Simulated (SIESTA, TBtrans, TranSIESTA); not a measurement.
# Transport through 9 atomic layers of GaAs(001), As-terminated, between Al(100) leads (relaxed at zero bias, lead layers held), part 2 of 2

How does 9 atomic layers of GaAs(001), As-terminated, between Al(100) leads (relaxed at zero bias, lead layers held) carry current as the voltage rises? The current runs along the third cell vector; the first and last atoms are layers of the leads.

SIESTA 5.4.2, TranSIESTA 5.4.2 and TBtrans 5.4.2; PBE, numerical atomic orbitals (DZP), PseudoDojo norm-conserving files converted to PSML; Green functions with half-infinite leads (the session's first sound run).

So far, transmission at the Fermi level: step 5 (transmission at zero bias) 0.0849. Also open channels of the lead: step 5 3.17.

## (7) The open system under bias, case bias reversed, bias -0.2 V

The bias is reversed, starting again from a zero-bias density: -0.2 V.

DEV.fdf

```
SystemLabel DEV
NumberOfAtoms 35
NumberOfSpecies 3
%block ChemicalSpeciesLabel
  1 13 Al
  2 33 As
  3 31 Ga
%endblock ChemicalSpeciesLabel
LatticeConstant 1.0 Ang
%block LatticeVectors
  4.040000 0.000000 0.000000
  0.000000 4.040000 0.000000
  0.000000 0.000000 38.683338
%endblock LatticeVectors
AtomicCoordinatesFormat Ang
%block AtomicCoordinatesAndAtomicSpecies
  0.000000 0.000000 1.010000 1
  2.020000 2.020000 1.010000 1
  2.020000 0.000000 3.030000 1
  0.000000 2.020000 3.030000 1
  0.000000 0.000000 5.050000 1
  2.020000 2.020000 5.050000 1
  2.020000 0.000000 7.070000 1
  0.000000 2.020000 7.070000 1
  0.000000 0.000000 8.946402 1
  2.020000 2.020000 9.049712 1
  2.020000 0.000000 10.799755 1
  0.000000 2.020000 11.006498 1
  -0.000000 0.000000 12.702723 2
  2.020000 -0.000000 14.206275 3
  2.020000 2.020000 15.584545 2
  -0.000000 2.020000 16.967497 3
  -0.000000 0.000000 18.331600 2
  2.020000 0.000000 19.696124 3
  2.020000 2.020000 21.079318 2
  -0.000000 2.020000 22.459281 3
  0.000000 0.000000 23.966198 2
  2.020000 -0.000000 25.665086 1
  -0.000000 2.020000 25.875072 1
  0.000000 0.000000 27.743632 1
  2.020000 2.020000 27.633921 1
  2.020000 0.000000 29.656561 1
  -0.000000 2.020000 29.650730 1
  0.000000 0.000000 31.613338 1
  2.020000 2.020000 31.613338 1
  2.020000 0.000000 33.633338 1
  0.000000 2.020000 33.633338 1
  0.000000 0.000000 35.653338 1
  2.020000 2.020000 35.653338 1
  2.020000 0.000000 37.673338 1
  0.000000 2.020000 37.673338 1
%endblock AtomicCoordinatesAndAtomicSpecies
XC.Functional GGA
XC.Authors PBE
PAO.BasisSize DZP
PAO.EnergyShift 0.01 Ry
PAO.SplitNorm 0.15
Mesh.Cutoff 250 Ry
ElectronicTemperature 300 K
Spin non-polarized
MaxSCFIterations 120
SCF.MustConverge true
SCF.DM.Tolerance 0.002
SCF.H.Tolerance 0.03 eV
TS.SCF.DM.Tolerance 0.0001
TS.SCF.H.Tolerance 3.675e-04 Ry
SCF.Mixer.Method Pulay
SCF.Mixer.Weight 0.05
SCF.Mixer.History 4
WriteMullikenPop 1
%block kgrid.MonkhorstPack
  6 0 0 0.0
  0 6 0 0.0
  0 0 2 0.0
%endblock kgrid.MonkhorstPack
%block TS.Elecs
  Left
  Right
%endblock TS.Elecs
%block TS.Elec.Left
  HS ELEC.TSHS
  DM-init bulk
  chemical-potential Left
  semi-inf-direction -A3
  electrode-position 1
  bulk true
  Eta 0.0001 eV
  Out-of-core true
  tbt.Out-of-core false
%endblock TS.Elec.Left
%block TS.Elec.Right
  HS ELEC.TSHS
  DM-init bulk
  chemical-potential Right
  semi-inf-direction +A3
  electrode-position end -1
  bulk true
  Eta 0.0001 eV
  Out-of-core true
  tbt.Out-of-core false
%endblock TS.Elec.Right
%block TS.ChemPots
  Left
  Right
%endblock TS.ChemPots
%block TS.ChemPot.Left
  mu V/2
  contour.eq
    begin
      C-Left
      T-Left
    end
%endblock TS.ChemPot.Left
%block TS.Contour.C-Left
  part circle
  from -60.0 eV + V/2 to -10 kT + V/2
  points 40
  method g-legendre
%endblock TS.Contour.C-Left
%block TS.Contour.T-Left
  part tail
  from prev to inf
  points 10
  method g-fermi
%endblock TS.Contour.T-Left
%block TS.ChemPot.Right
  mu -V/2
  contour.eq
    begin
      C-Right
      T-Right
    end
%endblock TS.ChemPot.Right
%block TS.Contour.C-Right
  part circle
  from -60.0 eV - V/2 to -10 kT - V/2
  points 40
  method g-legendre
%endblock TS.Contour.C-Right
%block TS.Contour.T-Right
  part tail
  from prev to inf
  points 10
  method g-fermi
%endblock TS.Contour.T-Right
TS.Elecs.Neglect.Principal true
TS.Contours.Eq.Pole 2.5 eV
%block TS.Contours.nEq
  neq
%endblock TS.Contours.nEq
%block TS.Contour.nEq.neq
  part line
  from -|V|/2 - 5 kT to |V|/2 + 5 kT
  delta 0.02 eV
  method mid-rule
%endblock TS.Contour.nEq.neq
Diag.ParallelOverK true
SaveElectrostaticPotential true
DM.UseSaveDM true
SolutionMethod transiesta
TS.Voltage -0.2 eV
TS.SCF.dQ.Converge false
TS.Contours.nEq.Eta 0.005 eV
```

Run with:

```
$ OMP_NUM_THREADS=1 mpirun -n 4 siesta DEV.fdf > reverse.scf-0.2.out
```

Wall time 23 min (4 MPI ranks of Arm Neoverse V1, shared host); peak memory 1.4 GiB.

Electrostatic, planar mean. The potential energy less that at 0 V, bias -0.2 V by z:

```csv
z (Å),"potential energy less that at 0 V, bias -0.2 V (eV)"
0,-0.1000
1,-0.1000
2,-0.1000
3,-0.0999
4,-0.0999
5,-0.0999
6,-0.1000
7,-0.100
8,-0.0995
9,-0.0992
10,-0.0969
11,-0.0987
12,-0.0973
13,-0.0940
14,-0.0805
15,-0.0612
16,-0.0485
17,-0.0297
18,-0.00896
19,0.0109
20,0.0350
21,0.0526
22,0.0672
23,0.0879
24,0.0922
25,0.0953
26,0.0996
27,0.0997
28,0.0964
29,0.0977
30,0.0996
31,0.101
32,0.101
33,0.101
34,0.101
35,0.101
36,0.101
37,0.101
38,0.101
```

The open region is not held to a fixed charge; it ends 0.014 electron under neutrality, which is small. Between means over 1.5 Å inside either lead (below z = 11.0 and above 27.6 Å) the potential energy changes by 97.2 % of the bias.

## (8) Transmission and current under bias, case bias reversed, bias -0.2 V

This step: PBE, numerical atomic orbitals (DZP), PseudoDojo norm-conserving files converted to PSML; open system by non-equilibrium Green functions (TBtrans 5.4.2).

The transmission is formed anew from the Hamiltonian under bias, and the current is its integral weighted by the difference of the leads' Fermi functions.

TBT.fdf

```
TS.Voltage -0.2 eV
%block TBT.k
  12 0 0 0.0
  0 12 0 0.0
  0 0 1 0.0
%endblock TBT.k
%block TBT.Contour.line
  from -1.02 eV to 1.02 eV
  delta 0.04 eV
  method mid-rule
%endblock TBT.Contour.line
TBT.T.Bulk true
TBT.DOS.Gf true
TBT.T.Eig 0
TBT.Elecs.Eta 0.0001 eV
%include DEV.fdf
```

Run with:

```
$ OMP_NUM_THREADS=1 mpirun -n 4 tbtrans TBT.fdf > reverse.tbt-0.2.out
```

It took 2.3 min on 4 MPI ranks; peak memory 0.27 GiB.

Numbers from this step:

* transmission at the Fermi level: 0.1002
* current: -1.41e-6 A, both spins

One spin; bias -0.2 V. Table of transmission by energy, zero at the mean Fermi level:

energy (eV), transmission and a bar from the least value:
```
   -1.000      0.079 #####
   -0.920      0.065 ##
   -0.880      0.060 #
   -0.800      0.058 #
   -0.720      0.059 #
   -0.640      0.053 
   -0.600      0.052 
   -0.520      0.055 #
   -0.440      0.053 
   -0.360      0.072 ####
   -0.320      0.085 ######
   -0.240      0.081 #####
   -0.160      0.077 ####
   -0.120      0.084 ######
   -0.040      0.083 #####
    0.000      0.100 ########
    0.040      0.102 #########
    0.120      0.089 ######
    0.160      0.091 #######
    0.240      0.097 ########
    0.320      0.102 #########
    0.360      0.099 ########
    0.440      0.133 ##############
    0.520      0.124 ############
    0.600      0.121 ############
    0.640      0.130 #############
    0.720      0.160 ###################
    0.800      0.170 ####################
    0.880      0.188 ########################
    0.920      0.202 ##########################
    1.000      0.226 ##############################
```

The current is -1.41 μA for both spins, so I/V is 0.0907 G0. TBtrans prints one spin, half of that. By hand: Landauer's sum over the window from -0.1 to 0.1 eV: T at five even points is 0.0855, 0.0837, 0.100, 0.0971, 0.0860, Simpson's rule gives a mean of 0.0912, and I ≈ 77.48 µS × 0.0912 × -0.2 V = -1.41 μA, with sharp Fermi edges.

## (9) Self-consistent junction under bias

This step: PBE, numerical atomic orbitals (DZP), PseudoDojo norm-conserving files converted to PSML; open system by non-equilibrium Green functions (TranSIESTA 5.4.2).

The bias moves on to -0.4 V from the last converged density.

DEV.fdf: that of step 7 with these lines changed.

```diff
@@ -160,3 +160,3 @@
 SolutionMethod transiesta
-TS.Voltage -0.2 eV
+TS.Voltage -0.4 eV
 TS.SCF.dQ.Converge false
```

Run with:

```
$ OMP_NUM_THREADS=1 mpirun -n 4 siesta DEV.fdf > reverse.scf-0.4.out
```

Wall time 53 min (4 MPI ranks); peak memory 1.4 GiB.

The run stopped without converging, so none of its numbers is a property of the system.

Under bias the cycle did not settle; smaller steps in voltage or gentler mixing are the usual cure. The sweep ends here.

## (10) Results

| Quantity | Value |
| --- | --- |
| conductance, first run | 0.0862 G₀ |
| largest force component left on a free atom in the relaxation shown, at its settings | 0.0415 eV/Å |

In words: The zero-bias conductance is 0.0862 G0; for this first case no current-voltage curve was obtained, because fewer than two biased runs ended. The junction passes 2.7 % of what the lead's channels allow. In the case first run T(E) doesn't run one way near the Fermi level; it lies from 0.083 to 0.11 within 0.08 eV. The transverse mesh and the energy step were not refined, so the conductance is not shown to be converged. TranSIESTA warns that the electrodes have fewer than the 20 k-points along the current that it recommends. The barrier is strained to the lead's lattice, with one termination and registry; semilocal functionals give it too small a gap. Of the session's 15 records, 7 are not shown: repeated electrode runs and relaxations, cycles of the same form as earlier ones, some side tests of settings, or summaries that rest on unsound runs.

[Logs are printed without paths, hosts, clocks, repeated set-up lines and the standing remarks that a program may print on its own settings, such as how far it seeks lower states.]

[Hosts, paths, dates, database ids (printed as entryN), source tags and the programs' standing remarks are cut or masked in the printed files.]
